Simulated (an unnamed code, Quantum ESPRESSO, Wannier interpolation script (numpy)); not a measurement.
## Turning the moments of 1 ML V on Pt(001), 1 substrate layers

Aim: see how the Hall vector of 1 ML V on Pt(001), 1 substrate layers follows the direction of the moments.

Main program and level: unnamed code; PBE, plane waves, spinors with spin–orbit coupling; Wannier interpolation.

Most raw output is cut from this account.

## Step 1: The starting structure

The cell holds 2 atoms: 1 Pt and 1 V. Its edges and angles: a = 2.773 Å, b = 2.773 Å, c = 15.894 Å, α = 90.0°, β = 90.0°, γ = 90.0°. pseudomorphic film on a typed substrate lattice, hard-sphere layer spacings, unrelaxed, 14 A of vacuum. Vacuum lies along c.

 

## Step 2: SCF on spinors, the unnamed code

Anomalous and spin Hall currents need spin–orbit coupling here, so the states are spinors from the start. The run fixes the density and the energy scale for the windows of the Wannier step. With the coupling on, the direction of the moments lowers the symmetry and decides which components may be finite. A path through the zone is solved too, as a test for the model.

Starting order: parallel moments, majority spin along (0.00, 0.00, 1.00).

The input, input.yaml:

```yaml
crystal:
  lattice:
    - [2.773131, 0.0, 0.0]
    - [0.0, 2.773131, 0.0]
    - [0.0, 0.0, 15.894474]
  atoms:
    - { symbol: Pt, position: [0.0, 0.0, 0.440405], spin: 0.6, spin_axis: [0.0, 0.0, 1.0] }
    - { symbol: V, position: [0.5, 0.5, 0.559595], spin: 1.5, spin_axis: [0.0, 0.0, 1.0] }
kpoints:
  mp_grid: { grid: [8, 8, 1] }
  band_path:
    path: [[0.0, 0.0, 0.0], [0.0, 0.5, 0.0], [0.5, 0.5, 0.0], [0.0, 0.0, 0.0]]
    npoints: 15
scf:
  occupations: { method: fermi_dirac, width: 0.05 }
  n_extra_bands: 23
  max_iter: 120
hamiltonian:
  xc: pbe
  pseudopotentials: { kind: nc_fr }
magnetization:
  noncollinear: true
  spin_orbit: true
basis:
  ecutwfc: 910.0
output:
  write_bands: true
  eigenvalues: true
checkpoint:
  write: ck
```

Command:

```sh
dft run input.yaml --threads 2 --pin off --max-ram 6144MiB --backend cpu --events-out ev --progress --plain --runs-dir out
```

The job ended after 2.6 min (2 threads of Arm Neoverse V1, shared host; peak memory 1.2 GiB; 5.2 min of CPU time).

Numbers from this step:

| Property | Result |
| --- | --- |
| Fermi energy | 1.328 eV |
| magnetization | 1.390 μB |

The run ends ferromagnetic; some typed moments changed sign, turned or fell under 0.15 μB.

The cutoff lies under the one recommended for these potentials, to save time; total energies need not be converged at it.

## Step 3: Wannier functions

Hall sums need up to millions of k-points, far too many to solve directly. Wannier functions carry the Hamiltonian from a coarse mesh to any point. States in the frozen window are kept exactly on the mesh, and the wide outer window gives the s and p orbitals states to project on.

Trial orbitals: Pt 6s, Pt 6p, Pt 5d, V 4s, V 4p and V 3d (36 spinor functions). The windows are counted from the Fermi energy of the run before: outer to 38.0 eV above it, frozen to 3.0 eV.

input.yaml, the sections that differ from step 2:

```yaml
kpoints:
  mp_grid: { grid: [8, 8, 1] }
checkpoint:
  read: ck
  post_process_only: true
output:
  wannier:
    kmesh: [5, 5, 1]
    projections:
      - { species: Pt, l: s, shell: 6 }
      - { species: Pt, l: p, shell: 6 }
      - { species: Pt, l: d, shell: 5 }
      - { species: V, l: s, shell: 4 }
      - { species: V, l: p, shell: 4 }
      - { species: V, l: d, shell: 3 }
    seedname: w
    disentanglement:
      window: [-6.08, 39.33]
      frozen_window: [-6.08, 4.33]
      conv_tol: 1.0e-07
      mix: 1.0
    minimise: true
    conv_tol: 1.0e-05
    max_iter: 1500
    write_tb: true
    ahc: { kmesh: [15, 15, 1], sigma_tolerance_s_per_cm: 25.0 }
# crystal, scf, hamiltonian, magnetization, basis: as in step 2
```

The job ended after 8.3 min (2 threads; peak memory 2.1 GiB; 16 min of CPU time).

Read from the output:

| Item | Value |
| --- | --- |
| gauge-invariant spread | 29.56 Å² |
| total spread | 34.49 Å² |
| line searches of the spread | 102 |
| subspace iterations | 1433 |
| mean miss of frozen states between mesh points | 0.01169 eV |

## Step 4: Sums over the zone

Now the model is summed over the zone. Several meshes show the convergence; the finer ones use the symmetry of the state to skip equivalent points.

A script picks the subspace from the projections, lowers the spread by a short descent, and takes spin and orbital operators from the orthonormalised projections. Pairs of states closer than 0.02 eV are damped in the spin and orbital sums (the key broadening serves the optics alone). Meshes are rounded to multiples of the Wannier mesh, and the results are averaged over the point group, which imposes its zeros and equalities. The tops of the windows are set anew from the energies on the Wannier mesh. The cell holds 15.9 Å along the normal, vacuum included. Logs give S/cm of that cell; tables and results give the sheet's conductance, and components with a current or field along the normal have no meaning. The axis is that of the majority spin, which the programs print as a positive magnetization.

The input, berry.in:

```
seed = w
model = projections
fermi_energy = 1.32817
temperature = 100
threads = 2
electrons = 15
moments = -0.000 -0.000 -0.019  0.000 -0.000 1.107
meshes = 60 60 1  125 125 1  190 190 1
reduce_mesh = true
outer_window = -6.08 39.29
frozen_window = -6.08 4.33
subspace_iterations = 15
spread_steps = 150
start = atomic
broadening = 0.2
plane = -0.5 -0.5 -0.0  1 0 0  0 1 0
plane_points = 61
node_window = 0.2
node_mesh = 14
tight_binding_limit = true
bands_file = bands.tsv
path = 0 0 0  0 0.5 0  0.5 0.5 0  0 0 0
check_window = 1.5
```

Command:

```sh
python berry.py berry.in
```

Elapsed: 32 s, on 2 threads; peak memory 0.38 GiB.

Counting electrons on the dense mesh moves the Fermi energy by +39 meV from the typed one; the mesh and smearing of the self-consistent run and the miss of the model all enter. All sums of the script use the moved value.

The model follows the run's bands within 1.5 eV of the Fermi energy to 12 meV r.m.s. and 51 meV at worst, inside the 50 and 400 meV that were set as limits.

On the meshes from coarse to fine the Hall conductance at 100 K reads 0.835, 0.879 and 0.785 e²/h. The last step changes it by about 12 %, so the sum is not converged.

On the meshes from coarse to fine the spin Hall component z:xy at 100 K reads -0.676, -0.650 and -0.647 (hbar/e) e²/h. The last step changes it by under 1 %, so at the Fermi energy the sum has settled for this model.

T = 100 K, mesh [190, 190, 1]. Table of anomalous Hall conductivity, xy by shift of the Fermi energy, zero at the neutral filling:

```
shift of the Fermi energy (eV)  anomalous Hall conductivity, xy (e²/h)
                         -1.50                                  -0.321
                         -1.40                                    1.69
                         -1.30                                    1.09
                         -1.20                                  -0.414
                         -1.10                                   -1.59
                         -1.00                                  -0.181
                         -0.90                                   0.673
                         -0.80                                    3.42
                         -0.65                                  -0.882
                         -0.55                                  -0.021
                         -0.45                                  -0.542
                         -0.35                                   0.221
                         -0.25                                   0.247
                         -0.15                                  -0.019
                         -0.05                                  -0.371
                          0.00                                   0.784
                          0.05                                   0.424
                          0.15                                    1.45
                          0.25                                   0.873
                          0.35                                  -0.711
                          0.45                                   0.248
                          0.55                                  -0.846
                          0.65                                   0.007
                          0.80                                   -3.77
                          0.90                                   -5.31
                          1.00                                   -3.57
                          1.10                                   -3.74
                          1.20                                   -1.71
                          1.30                                   -1.61
                          1.40                                  -0.779
                          1.50                                   -1.94
```

T = 100 K, mesh [190, 190, 1]. Table of spin Hall conductivity, z:xy by shift of the Fermi energy, zero at the neutral filling:

shift of the Fermi energy (eV), spin Hall conductivity, z:xy ((hbar/e) e²/h) and a bar from the least value:
```
    -1.50      -0.39 ###########
    -1.35      -1.65 
    -1.20      -0.25 ############
    -1.05       0.28 #################
    -0.95      -0.02 ##############
    -0.80      -0.24 ############
    -0.65      -0.26 ############
    -0.50      -0.34 ###########
    -0.35       0.17 ################
    -0.20       0.15 ################
    -0.05      -0.64 #########
     0.00      -0.65 #########
     0.05      -0.68 #########
     0.20       0.67 ####################
     0.35       0.49 ###################
     0.50       0.30 #################
     0.65       0.74 #####################
     0.80      -0.31 ############
     0.95       1.77 ##############################
     1.05       1.56 ############################
     1.20       0.79 #####################
     1.35       0.33 #################
     1.50      -0.34 ###########
```

## Step 5: SCF on spinors, the unnamed code

The moments are set along another axis, and the chain is run anew.

Starting order: parallel moments, majority spin along (1.00, 0.00, 0.00).

input.yaml, the sections that differ from step 3:

```yaml
crystal:
  lattice:
    - [2.773131, 0.0, 0.0]
    - [0.0, 2.773131, 0.0]
    - [0.0, 0.0, 15.894474]
  atoms:
    - { symbol: Pt, position: [0.0, 0.0, 0.440405], spin: 0.6, spin_axis: [1.0, 0.0, 0.0] }
    - { symbol: V, position: [0.5, 0.5, 0.559595], spin: 1.5, spin_axis: [1.0, 0.0, 0.0] }
kpoints:
  mp_grid: { grid: [8, 8, 1] }
  band_path:
    path: [[0.0, 0.0, 0.0], [0.0, 0.5, 0.0], [0.5, 0.5, 0.0], [0.0, 0.0, 0.0]]
    npoints: 15
output:
  write_bands: true
  eigenvalues: true
checkpoint:
  write: ck
# scf, hamiltonian, magnetization, basis: as in step 3
```

Command:

```sh
dft run input.yaml --threads 2 --pin off --max-ram 6144MiB --backend cpu --events-out ev --progress --plain --runs-dir out
```

Wall time 5.3 min (2 threads); peak memory 1.5 GiB; 11 min of CPU time.

Read from the output:

* Fermi energy: 1.329 eV
* magnetization: 1.413 μB

The run ends ferromagnetic; some typed moments changed sign, turned or fell under 0.15 μB.

## Step 6: The Wannier set

The Wannier step is made anew for this run.

Trial orbitals: Pt 6s, Pt 6p, Pt 5d, V 4s, V 4p and V 3d (36 spinor functions). The windows are counted from the Fermi energy of the run before: outer to 38.0 eV above it, frozen to 3.0 eV.

input.yaml, the sections that differ from step 5:

```yaml
kpoints:
  mp_grid: { grid: [8, 8, 1] }
checkpoint:
  read: ck
  post_process_only: true
output:
  wannier:
    kmesh: [5, 5, 1]
    projections:
      - { species: Pt, l: s, shell: 6 }
      - { species: Pt, l: p, shell: 6 }
      - { species: Pt, l: d, shell: 5 }
      - { species: V, l: s, shell: 4 }
      - { species: V, l: p, shell: 4 }
      - { species: V, l: d, shell: 3 }
    seedname: w
    disentanglement: { window: [-6.08, 39.33], frozen_window: [-6.08, 4.33] }
# crystal, scf, hamiltonian, magnetization, basis: as in step 5
```

Run time: 16 min. Hardware: 2 threads; peak memory 2.6 GiB; 32 min of CPU time.

The run wrote the overlaps, projections and energies for the next step.

## Step 7: Sums over the zone

The script again builds its own model from the overlaps and sums it.

The input, berry.in:

```
seed = w
model = projections
fermi_energy = 1.32921
temperature = 100
threads = 2
electrons = 15
moments = -0.017 0.000 -0.000  1.121 0.000 0.000
meshes = 45 45 1  95 95 1  140 140 1
reduce_mesh = true
outer_window = -6.08 39.26
frozen_window = -6.08 4.33
subspace_iterations = 15
spread_steps = 150
start = atomic
broadening = 0.1
plane = -0.5 -0.5 -0.0  1 0 0  0 1 0
plane_points = 61
node_window = 0.2
node_mesh = 14
tight_binding_limit = true
bands_file = bands.tsv
path = 0 0 0  0 0.5 0  0.5 0.5 0  0 0 0
check_window = 1.5
```

Command:

```sh
python berry.py berry.in
```

Run time: 49 s. Hardware: 2 threads; peak memory 0.38 GiB; 82 s of CPU time.

Counting electrons on the dense mesh moves the Fermi energy by +34 meV from the typed one; the mesh and smearing of the self-consistent run and the miss of the model all enter. All sums of the script use the moved value.

The model follows the run's bands within 1.5 eV of the Fermi energy to 12 meV r.m.s. and 47 meV at worst, inside the 50 and 400 meV that were set as limits.

The magnetic point group allows no Hall current in the plane, so the Hall and Nernst sums vanish at every filling.

## Step 8: Side by side

```csv
run,"Hall conductance, xy (e²/h)","miss along the path near the Fermi energy, r.m.s. (eV)",core-minutes
"spin along (0.00, 0.00, 1.00)",0.785,0.0123,23
"spin along (1.00, 0.00, 0.00)",0,0.0122,44
```

## Step 9: What came out

```yaml
hall_conductance_xy_spin_along_0p00_0p00_1p00: 0.785 e²/h, in doubt
hall_conductance_xy_spin_along_1p00_0p00_0p00: 0 e²/h
```

In words: The sheet's Hall conductance is 0.785 e²/h with the spin along the normal and 0 e²/h with it in the plane, where the symmetry of this direction forbids it at every filling. In doubt for spin along (0.00, 0.00, 1.00): the Hall value (not converged in the mesh). Some of the Wannier steps also ran the program's own minimisation, which adds to their cost and isn't used in the sums. The free energy is lowest for spin along (0.00, 0.00, 1.00), by 0.83 meV a cell; on these meshes that difference is a rough guide at best. Only the intrinsic part is computed; wherever there are carriers, scattering adds side-jump and skew parts of either sign. The typed pattern was not held in full, so the values belong to the state that it reached, which need be neither the lowest nor the measured one. The atoms were not relaxed.

[Logs and program files are shortened in this print: banners, set-up blocks, solver, clock and traceback lines can be left out without a mark of their own.]

[Logs are printed without paths, hosts, clocks, repeated set-up lines and the standing remarks that a program may print on its own settings, such as how far it seeks lower states.]

[Hosts, paths, dates, database ids (printed as entryN), source tags and the programs' standing remarks are cut or masked in the printed files.]

[Where a cell is said to come from a database of computed structures, the database is the Materials Project.]

[Lattice constants of own cells that a recipe calls measured were typed without a cited source.]

[This study's Quantum ESPRESSO runs used version 7.5.]
